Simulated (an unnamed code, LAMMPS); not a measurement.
# Aqueous Mg2+ and SO4 2-, 1.6 mol of salt per kg of water at 330 K (111 atoms): cheaper and dearer calculations compared, part 2 of 4

One fixed geometry of aqueous Mg2+ and SO4 2-, 1.6 mol of salt per kg of water at 330 K (111 atoms) is solved on a ladder of settings. A setting counts as converged where the r.m.s. difference of forces stays under 1 % of the r.m.s. force.

unnamed code; Kohn-Sham DFT, PBE+D3(BJ), PAW (set soft_2), plane waves.

The cell: 39 O, 1 S, 70 H and 1 Mg. The network of contacts between molecules at the start is that of the classical potential that made the cell. The density was typed from a rule of thumb and may lie off the real one at this temperature. Only the Γ point is sampled in the main run, in a cell whose shortest periodic width is 10 Å.

So far. Step 4 (Dispersion D3(BJ)+ATM): Forces differ from the reference by 0.24 meV/Å r.m.s., 0.039 % of their size; the pressure by +0.067 GPa.

### 5. Functional HSE06+D3(BJ)

HSE06 mixes in a quarter of exact exchange at short range, which counters self-interaction, at a higher cost. Besides, the parameters of the dispersion term change with the functional.

This step: Kohn-Sham DFT, HSE06+D3(BJ), PAW (set soft_2), plane waves (unnamed code).

Input file input.yaml:

```yaml
crystal:
  lattice:
    - [10.16539, 0.0, 0.0]
    - [0.0, 10.16539, 0.0]
    - [0.0, 0.0, 10.16539]
  atoms:
    [... the 111 atom lines of step 3 ...]
kpoints:
  mp_grid: { grid: [1, 1, 1] }
hamiltonian:
  xc: hse06
  dispersion: d3bj
scf:
  occupations: { method: gaussian, width: 0.05 }
output:
  forces: true
  stress: true
  populations: true
  dos:
    method: { smearing: { sigma: 0.1 } }
    de: 0.1
    projected: { site_lists: { H: [H], Mg: [Mg], O: [O], S: [S] } }
  eigenvalues: true
```

Launch:

```
$ dft run input.yaml --threads 8 --pin off --max-ram 15872MiB --backend cpu --events-out ev --progress --plain --runs-dir out
```

Numbers of over 12 decimals in the logs are rounded to 6 here.

The program printed:

```text
Warning: output.stress: scf.convergence.dr2_threshold = 1e-7 eV (the SCF's general default) is looser than the 1.6e-9 eV advised for a printed stress (1e-10 eV for each atom of the cell: 111, of which 16 are counted). What an SCF threshold leaves in a stress goes as its square root, and in the free energy as the threshold itself, and one threshold admits the most on a small cell: [...]
Warning: output.stress: scf.exx.energy_threshold = 1e-6 eV is looser than the 1.6e-7 eV advised for a stress under a hybrid functional (1e-8 eV for each atom of the cell: 111, of which 16 are counted). Every SCF of the exchange loop can meet its threshold on dr2 while the loop round them stops early: [...]
exact exchange: scf.exx.singularity resolves to wigner_seitz, which cuts the screened interaction at the faces of the exchange supercell's Wigner-Seitz cell, so that each pair interacts once, at the shortest of its separations (the periodic images that this leaves out come, [...]
[...]
Crystal: 111 atoms, lattice volume = 1050.442 Å³
Basis set: ecut = 420 eV, 20377 PW (Γ), exchange–correlation on 144×144×144 points (8 copies of the dense FFT grid, shifted against one another)
Bands: 271, of which v1, the nominal top of the filled ones, is band 160 counted from 1 (159 counted from 0)
Symmetry: 1 space group operations
[...]
k-points: 1
[...]
SCF iter   1: F=—  HF=-26085.987141 eV  |F-HF|=—  |Δ(HF+E_count)|=         —  Δρ=2.99e-3  dr2=8.97e-2  ethr=1.77e-3  ⟨swp⟩=14.0  Hψ=1526  notcnv=0
[...]
SCF iter   4: F=-26085.923613 eV  HF=-26085.924158 eV  |F-HF|=5.45e-4  |Δ(HF+E_count)|=   2.14e-3  Δρ=2.97e-4  dr2=5.89e-4  ethr=8.74e-7  ⟨swp⟩=4.0  Hψ=480  notcnv=0  defer=3
SCF 1 stopped early in 4 iterations: F = -26085.923613 eV  dr2 = 5.89e-4
[...]
Exchange kernel: α = 0.2500, screened, ω = 0.2079 Å⁻¹, Wigner–Seitz truncation, v(0) = 913.6732 eV·Å³, q-mesh 1×1×1, nearest image of the exchange supercell L = 10.17 Å, pair-density grid 50×50×50, without the augmentation charges, whose exchange is taken in its separable form (sized by the pseudopotential files, [...]
Frozen-core exchange: fock
SCF iter   1: F=—  HF=-26080.548397 eV  |F-HF|=—  |Δ(HF+E_count)|=         —  Δρ=6.08e-3  dr2=2.66e-1  ethr=1.84e-6  ⟨swp⟩=18.0  Hψ=1522  notcnv=0
[...]
SCF iter   5: F=—  HF=-26080.551199 eV  |F-HF|=—  |Δ(HF+E_count)|=   1.00e-3  Δρ=1.80e-4  dr2=2.82e-4  ethr=1.26e-7  ⟨swp⟩=6.0  Hψ=562  notcnv=0  defer=3
SCF iter   6: F=-26080.551110 eV  HF=-26080.551119 eV  |F-HF|=9.13e-6  |Δ(HF+E_count)|=   8.05e-5  Δρ=4.21e-5  dr2=1.27e-5  ethr=8.14e-8  ⟨swp⟩=5.0  Hψ=581  notcnv=0  defer=1
SCF 2 stopped early in 6 iterations: F = -26080.551110 eV  dr2 = 1.27e-5
  Residual-converged pass: ⟨swp⟩=4.0  Hψ=653  notcnv=0  max |occ|·‖R‖ = 4.1e-6 eV (tolerance 6.7e-6 eV)  dr2=1.29e-5  dr2_onsite=5.97e-7  max |Δocc| = 0.0e0
hybrid outer 1: dexx = +1.014e-1 eV, tail = 1.41e-4 eV
[...]
Frozen-core exchange: fock
SCF iter   1: F=—  HF=-26080.550020 eV  |F-HF|=—  |Δ(HF+E_count)|=         —  Δρ=2.76e-5  dr2=3.78e-6  ethr=2.21e-7  ⟨swp⟩=19.0  Hψ=909  notcnv=0
[...]
SCF iter   5: F=-26080.550022 eV  HF=-26080.550022 eV  |F-HF|=4.44e-10  |Δ(HF+E_count)|=   4.24e-9  Δρ=6.32e-7  dr2=3.11e-9  ethr=6.55e-12  ⟨swp⟩=5.0  Hψ=540  notcnv=0  defer=6
SCF 3 converged in 5 iterations: F = -26080.550022 eV  dr2 = 3.11e-9
[...]
hybrid outer 2: dexx = +1.496e-6 eV, tail = 2.49e-8 eV, Δε = 2.44e-3 eV (about 3.62e-5 eV left of the loop's levels), ΔF = 2.24e-3 eV/Å (tail 2.66e-4)
hybrid SCF converged: 2 outer / 11 inner (+4 warm-up), last move |dexx| = 1.50e-6 eV, tail = 2.49e-8 eV
Stability not checked: this state was not tested for a lower state beside it, because the functional holds exact exchange (a hybrid, or Hartree-Fock), whose exchange loop this test does not read (fock_operator; see scf.lower_state_search)
Free energy (F): -26080.550022 eV
Frozen-core exchange: fock
[...]
Internal energy: -26080.550022 eV  (E = F + TS)
E sigma→0 (E₀):  -26080.550022 eV
Fermi energy:    -0.004724 eV
[...]
Σ components = -26080.550022   (vs F -26080.550022, Δ=0.00e0)
--- Forces (eV/Å), atoms counted from 1 ---
  atom   1  O     -0.30180104    -0.04656913     0.05930433
  atom   2  S      0.30375524    -0.43412720     0.37403043
  atom   3  O     -0.16901718    -0.48145934     2.02742733
  atom   4  O      0.16422824    -1.22620739    -1.95486312
[...]
atom 111  Mg     0.55090586    -0.32087804     0.34286250
  max |Σ_I F_I| component: 1.98e-4 eV/Å
--- Stress (GPa, compression-positive) ---
       -3.748652       0.435323      -0.044917
        0.435323      -3.898430      -0.198307
       -0.044916      -0.198307      -2.989482
  P = ⅓ Tr σ = -3.5455 GPa (-35.455 kbar)
--- Band table (eV) ---
[...]
--- Löwdin populations: 111 sites ---
  site symbol       q [e]
     0      O      6.7834
     1      S      3.3544
     2      O      6.8099
[...]
110     Mg      8.3542
  spilling = 0.011447 (of n_electrons = 320.000000)
```

The job ended after 78 s (8 threads of Arm Neoverse V1, shared host; peak memory 2.5 GiB).

The program notes that the exchange threshold is loose for the stress and the SCF threshold is loose for the stress.

Forces differ from the reference by 360 meV/Å r.m.s., 60 % of their size; the pressure by -2.6 GPa and the gap by +1.9 eV. It took 78 s and 15 cycles; the reference's time can't be set against it, since the two runs asked for unlike analyses.

The run gave:

```
free energy                                      : -26080.5500 eV
free energy per atom                             : -234.9599 eV/atom
SCF cycles                                       : 15
pressure                                         : -3.546 GPa
r.m.s. force component                           : 0.8002 eV/Å
longest force                                    : 2.313 eV/Å
Fermi energy                                     : -0.004724 eV
gap (highest filled to lowest empty level) : 6.348 eV
spilling of the projection                       : 0.01145
```

Length of the force by element and coordination:

```
element  coordination  atoms  mean length of the force (eV/Å)  spread  least   most
      H           all     70                             1.43   0.377  0.602   2.08
     Mg           all      1                            0.724       0  0.724  0.724
      O           all     39                             1.16   0.417  0.311   2.31
      O             1      4                             1.58   0.776  0.311   2.31
      O             2     29                             1.09   0.328  0.427   1.68
      O             3      6                             1.24   0.251  0.992   1.63
      S           all      1                            0.649       0  0.649  0.649
```

Löwdin charges by element and coordination (they lack the spilled electrons, 0.033 e an atom on average):

```
element  coordination  atoms  mean charge (e)  spread   least    most
      H           all     70            0.399  0.0102   0.377   0.428
     Mg           all      1             1.65       0    1.65    1.65
      O           all     39           -0.732  0.0363  -0.817  -0.668
      O             1      4           -0.800  0.0137  -0.817  -0.783
      O             2     29           -0.713  0.0191  -0.757  -0.668
      O             3      6           -0.774  0.0094  -0.787  -0.765
      S           all      1             2.65       0    2.65    2.65
```

States in the cell by windows of 1 eV, zero at the Fermi level; the larger projections on atomic orbitals stand beside the total:

```
from (eV)  to (eV)  total   O p  H s
      -10       -9   35.0  24.4  9.4
       -9       -8   10.0   7.2  1.7
       -8       -7   15.6  12.5  1.5
       -7       -6   27.8  23.2  1.9
       -6       -5   27.3  24.2  1.0
       -5       -4   41.3  40.0  0.3
       -4       -3   42.0  41.5  0.1
       -3        3    0.0   0.0  0.0
        3        4    2.0   0.1  1.2
        4        5    3.8   0.3  2.2
```

Between -26 and -10 eV lie 111 more states.

The levels nearest the highest filled one (over half full), pooled over k-points and spins:

```
level less the highest filled one (eV)  occupation
                                -0.279           2
                                -0.251           2
                                -0.200           2
                                -0.110           2
                                -0.097           2
                                     0           2
                                  6.35           0
                                  7.90           0
                                  8.08           0
                                  8.31           0
                                  8.43           0
                                  8.52           0
```

### 6. Spin polarised

Spin is switched on, but no starting moments are typed.

This step: Kohn-Sham DFT, PBE+D3(BJ), PAW (set soft_2), plane waves (unnamed code).

input.yaml, the sections that differ from step 5:

```yaml
hamiltonian:
  xc: pbe
  dispersion: d3bj
scf:
  occupations: { method: gaussian, width: 0.05 }
  lower_state_search: "off"
output:
  forces: true
  stress: true
  populations: true
  dos:
    method: { smearing: { sigma: 0.15 } }
    de: 0.1
    projected: { site_lists: { H: [H], Mg: [Mg], O: [O], S: [S] } }
  eigenvalues: true
magnetization:
  spin_polarized: true
# crystal, kpoints: as in step 5
```

The program printed:

```text
[...]
Crystal: 111 atoms, lattice volume = 1050.442 Å³
Basis set: ecut = 420 eV, 20377 PW (Γ), exchange–correlation on 144×144×144 points (8 copies of the dense FFT grid, shifted against one another)
Bands: 271, of which v1, the nominal top of the filled ones, is band 160 counted from 1 (159 counted from 0)
Symmetry: 1 space group operations
[...]
k-points: 1
[...]
SCF iter   1: F=—  HF=-26126.179897 eV  |F-HF|=—  |Δ(HF+E_count)|=         —  Δρ=5.87e-2 (↑5.87e-2 ↓5.87e-2)  dr2=1.32e2  dr2_m=0.00e0  M=0.000 μB ∫|m|=0.000 μB  β_m=0.30  ethr=3.10e-3  ⟨swp⟩=6.0  Hψ=1245  notcnv=0  defer=48
[...]
spin=Collinear: Resta preconditioning applied to the charge; magnetization (m = ρ↑ − ρ↓) channel mixes plain (no charge-response kernel on spin).
SCF iter   2: F=—  HF=-26094.142829 eV  |F-HF|=—  |Δ(HF+E_count)|=    3.20e1  Δρ=2.82e-2 (↑2.82e-2 ↓2.82e-2)  dr2=2.86e1  dr2_m=0.00e0  M=0.000 μB ∫|m|=0.000 μB  β_m=0.41  ethr=3.10e-3  ⟨swp⟩=3.0  Hψ=484  notcnv=0  defer=104
SCF iter   3: F=—  HF=-26087.390589 eV  |F-HF|=—  |Δ(HF+E_count)|=    6.75e0  Δρ=1.32e-2 (↑1.32e-2 ↓1.32e-2)  dr2=3.69e0  dr2_m=0.00e0  M=0.000 μB ∫|m|=0.000 μB  β_m=0.64  ethr=3.10e-3  ⟨swp⟩=2.0  Hψ=478  notcnv=0  defer=104
[...]
SCF iter  10: F=—  HF=-26086.781590 eV  |F-HF|=—  |Δ(HF+E_count)|=   2.19e-6  Δρ=4.49e-6 (↑4.49e-6 ↓4.49e-6)  dr2=7.20e-7  dr2_m=0.00e0  M=0.000 μB ∫|m|=0.000 μB  β_m=0.62  ethr=8.26e-10  ⟨swp⟩=3.0  Hψ=330  notcnv=0  defer=104
SCF iter  11: F=-26086.781590 eV  HF=-26086.781590 eV  |F-HF|=3.21e-8  |Δ(HF+E_count)|=   4.08e-9  Δρ=9.57e-7 (↑9.57e-7 ↓9.57e-7)  dr2=3.32e-8  dr2_m=0.00e0  M=0.000 μB ∫|m|=0.000 μB  ethr=3.13e-11  ⟨swp⟩=14.0  Hψ=2260  notcnv=0
SCF 1 converged in 11 iterations: F = -26086.781590 eV  dr2 = 3.32e-8
[...]
SCF converged after 11 iterations
Magnetization: 0.0000 μB (160.0000 up, 160.0000 down)
Absolute magnetization: 0.0000 μB (∫|ρ↑−ρ↓|)
[...]
Per-site moments (μB) at R_I (Å): [(0.0, 0.606251), (0.0, 0.592038), (0.0, 0.594063), (0.0, 0.592038), (0.0, 0.592947), (0.0, 0.412496), (0.0, 0.412508), (0.0, 0.412496), [...]
Free energy (F): -26086.781590 eV
[...]
Internal energy: -26086.781590 eV  (E = F + TS)
E sigma→0 (E₀):  -26086.781590 eV
Fermi energy:    0.500041 eV
[...]
Σ components = -26086.781590   (vs F -26086.781590, Δ=0.00e0)
--- Forces (eV/Å), atoms counted from 1 ---
  atom   1  O     -1.37364934    -0.08770641    -0.00576560
  atom   2  S      0.11226991    -0.44070777     0.34508471
  atom   3  O      0.23526461    -0.93667464     2.99387992
  atom   4  O      0.69589614    -1.79706746    -2.76774902
[...]
atom 111  Mg     0.54736063    -0.32501883     0.33441138
  max |Σ_I F_I| component: 4.19e-5 eV/Å
--- Stress (GPa, compression-positive) ---
       -1.237106       0.437663      -0.083506
        0.437663      -1.131045      -0.118401
       -0.083506      -0.118401      -0.546270
  P = ⅓ Tr σ = -0.9715 GPa (-9.715 kbar)
--- Band table (eV) ---
[...]
--- Löwdin populations: 111 sites ---
  site symbol       q [e]    m [muB]
     0      O      6.7512     0.0000
     1      S      3.4186     0.0000
     2      O      6.7779     0.0000
[...]
110     Mg      8.3753     0.0000
  spilling = 0.011422 (of n_electrons = 320.000000)
```

It took 8.5 s on 8 threads; peak memory 1.4 GiB.

The program notes that spin was on with no starting moments.

Keys that differ from the reference: magnetization.spin_polarized = true and scf.lower_state_search = "off".

Forces differ from the reference by 0.012 meV/Å r.m.s., 0.0019 % of their size. The run ended on the unpolarised solution; from a start without moments that doesn't show that none is preferred.

Read from the output:

```yaml
free_energy: -26086.7816 eV
free_energy_per_atom: -235.0161 eV/atom
scf_cycles: 11
pressure: -0.9715 GPa
r_m_s_force_component: 0.5985 eV/Å
longest_force: 3.373 eV/Å
fermi_energy: 0.5 eV
spacing_of_highest_filled_and_lowest_empty_level: 4.486 eV
spilling_of_the_projection: 0.01142
```

Length of the force by element and coordination:

```
element  coordination  atoms  mean length of the force (eV/Å)  spread  least   most
      H           all     70                            0.920   0.324  0.179   1.53
     Mg           all      1                            0.719       0  0.719  0.719
      O           all     39                            0.927   0.686  0.280   3.37
      O             1      4                             2.64   0.773   1.38   3.37
      O             2     29                            0.727   0.289  0.280   1.24
      O             3      6                            0.753   0.270  0.435   1.13
      S           all      1                            0.571       0  0.571  0.571
```

Löwdin charges by element and coordination (they lack the spilled electrons, 0.033 e an atom on average):

```
element  coordination  atoms  mean charge (e)  spread   least    most
      H           all     70            0.388  0.0106   0.367   0.418
     Mg           all      1             1.62       0    1.62    1.62
      O           all     39           -0.711  0.0357  -0.785  -0.647
      O             1      4           -0.768   0.014  -0.785  -0.751
      O             2     29           -0.693   0.019  -0.735  -0.647
      O             3      6           -0.761  0.0095  -0.774  -0.752
      S           all      1             2.58       0    2.58    2.58
```

Density of states as counts of states in windows of 1 eV (from the Fermi level), total and the larger projections:

```
from (eV)  to (eV)  total up  total down   O p  H s  O s
      -10       -9      15.0        15.0  20.4  8.4  0.4
       -9       -8      17.9        17.9  24.9  9.7  0.5
       -8       -7       4.9         4.9   7.0  1.7  0.5
       -7       -6       7.8         7.8  12.4  1.5  1.4
       -6       -5      14.6        14.6  24.3  2.0  2.4
       -5       -4      13.9        13.9  24.7  1.0  1.7
       -4       -3      22.0        22.0  42.8  0.3  0.5
       -3       -2      18.6        18.6  36.7  0.1  0.1
       -2        2       0.0         0.0   0.0  0.0  0.0
        2        3       1.0         1.0   0.1  1.2  0.5
        3        4       1.8         1.8   0.4  2.1  0.6
        4        5       5.4         5.4   1.0  6.1  1.7
```

Between -26 and -10 eV lie 81 more states.

The levels nearest the highest filled one (over half full), pooled over k-points and spins:

```
level less the highest filled one (eV)  occupation
                                -0.107           1
                                -0.107           1
                               -0.0902           1
                               -0.0902           1
                                     0           1
                                     0           1
                                  4.49           0
                                  4.49           0
                                  5.98           0
                                  5.98           0
                                  6.17           0
                                  6.17           0
```

(Part 2 of 4 ends here.)

[Logs are printed without paths, hosts, clocks, repeated set-up lines and the standing remarks that a program may print on its own settings, such as how far it seeks lower states.]

[Hosts, paths, dates, database ids (printed as entryN), source tags and the programs' standing remarks are cut or masked in the printed files.]
